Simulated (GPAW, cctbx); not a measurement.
## What do these deviations say about the bonding?

ZnCrSnSbS6, F-43m (no. 216), a = 9.6450 Å, b = 9.6450 Å, c = 9.6450 Å, α = 90.00°, β = 90.00°, γ = 90.00°.

```csv
atom,mult.,x,y,z
Sb1,4,1/2,0,0
Sn1,4,1/4,3/4,3/4
Zn1,4,1/4,1/4,3/4
Cr1,4,0,0,0
S1,24,1/2,0.2621,0
```

The start was made by putting kin elements into a known structure type; the compound need not exist, or be stable, in this form.

Absolute values of the static structure factors of the conventional cell from DFT (PBE, GPAW) against free spherical atoms, in electrons:

```csv
hkl,d (Å),free atoms,crystal
111,5.569,107.02,106.51
020,4.822,92.44,94.09
022,3.410,437.16,433.76
131,2.908,121.36,121.83
222,2.784,299.20,301.68
040,2.411,747.34,747.29
133,2.213,135.42,136.35
042,2.157,58.70,57.81
242,1.969,373.94,373.51
333,1.856,148.85,149.70
```

**Question.** Which way does charge move, and which reflections show it best?

Project each element's phase sum on the total phase. At low angle |F| should rise if density moves to atoms that scatter in phase and fall if it moves to atoms that scatter against it.

| hkl | Sb in phase | Sn in phase | Zn in phase | Cr in phase | S in phase | change (e) | (%) |
| --- | --- | --- | --- | --- | --- | --- | --- |
| 111 | +2.8 | +2.8 | -2.8 | -2.8 | -1.3 | -0.52 | -0.5 |
| 020 | +4.0 | -4.0 | -4.0 | +4.0 | +8.1 | +1.64 | +1.8 |
| 022 | +4.0 | +4.0 | +4.0 | +4.0 | -7.8 | -3.40 | -0.8 |
| 131 | +3.3 | +2.3 | -2.3 | -3.3 | +0.5 | +0.46 | +0.4 |
| 222 | -4.0 | +4.0 | +4.0 | -4.0 | +23.7 | +2.48 | +0.8 |
| 040 | +4.0 | +4.0 | +4.0 | +4.0 | +23.6 | -0.04 | 0.0 |
| 133 | +3.5 | +1.9 | -1.9 | -3.5 | +2.6 | +0.93 | +0.7 |
| 042 | +4.0 | -4.0 | -4.0 | +4.0 | +7.7 | -0.89 | -1.5 |

Low-angle reflections that set elements apart and change by more than 0.05 e: 111, 020, 022, 131, 222, 133 and 042. The real-space density gives Voronoi charges Sb +0.41, Sn +0.48, Zn +0.40, Cr +0.27, S -0.26 e. The signs that these charges predict hold for 111, 020, 022, 222 and 133 and fail for 131 and 042, so the simple rule can't give the direction here. The reflections see the density near the nuclei and the atoms' change of size and shape; Voronoi cells count what crosses the midplanes.

Wall times of the underlying runs (ZnCrSnSbS6), on shared hosts:

| program | run | level | atoms | k-mesh | cutoff | hardware | wall time |
| --- | --- | --- | --- | --- | --- | --- | --- |
| GPAW | relaxation | PBE, spin-polarised | 10 | 3×3×3 | 570 eV | 4 MPI ranks of Arm Neoverse V2 | 5.1 min |
| GPAW | SCF and density | PBE, spin-polarised | 10 | 4×4×4 | 450 eV | 4 MPI ranks of Arm Neoverse V2 | 58 s |
| cctbx | structure factors | – | – | – | – | 1 thread of Arm Neoverse V2 | 0.28 s |

Each time is that of one step. Some steps read the files of earlier runs, which need not all be listed here.

[Outputs are excerpts: Python notices, other lines and further rows are left out; steps that failed or that the build refused (PBEsol, TPSS) are not shown.]

[Logs are printed without paths, hosts, clocks, repeated set-up lines and the standing remarks that a program may print on its own settings, such as how far it seeks lower states.]
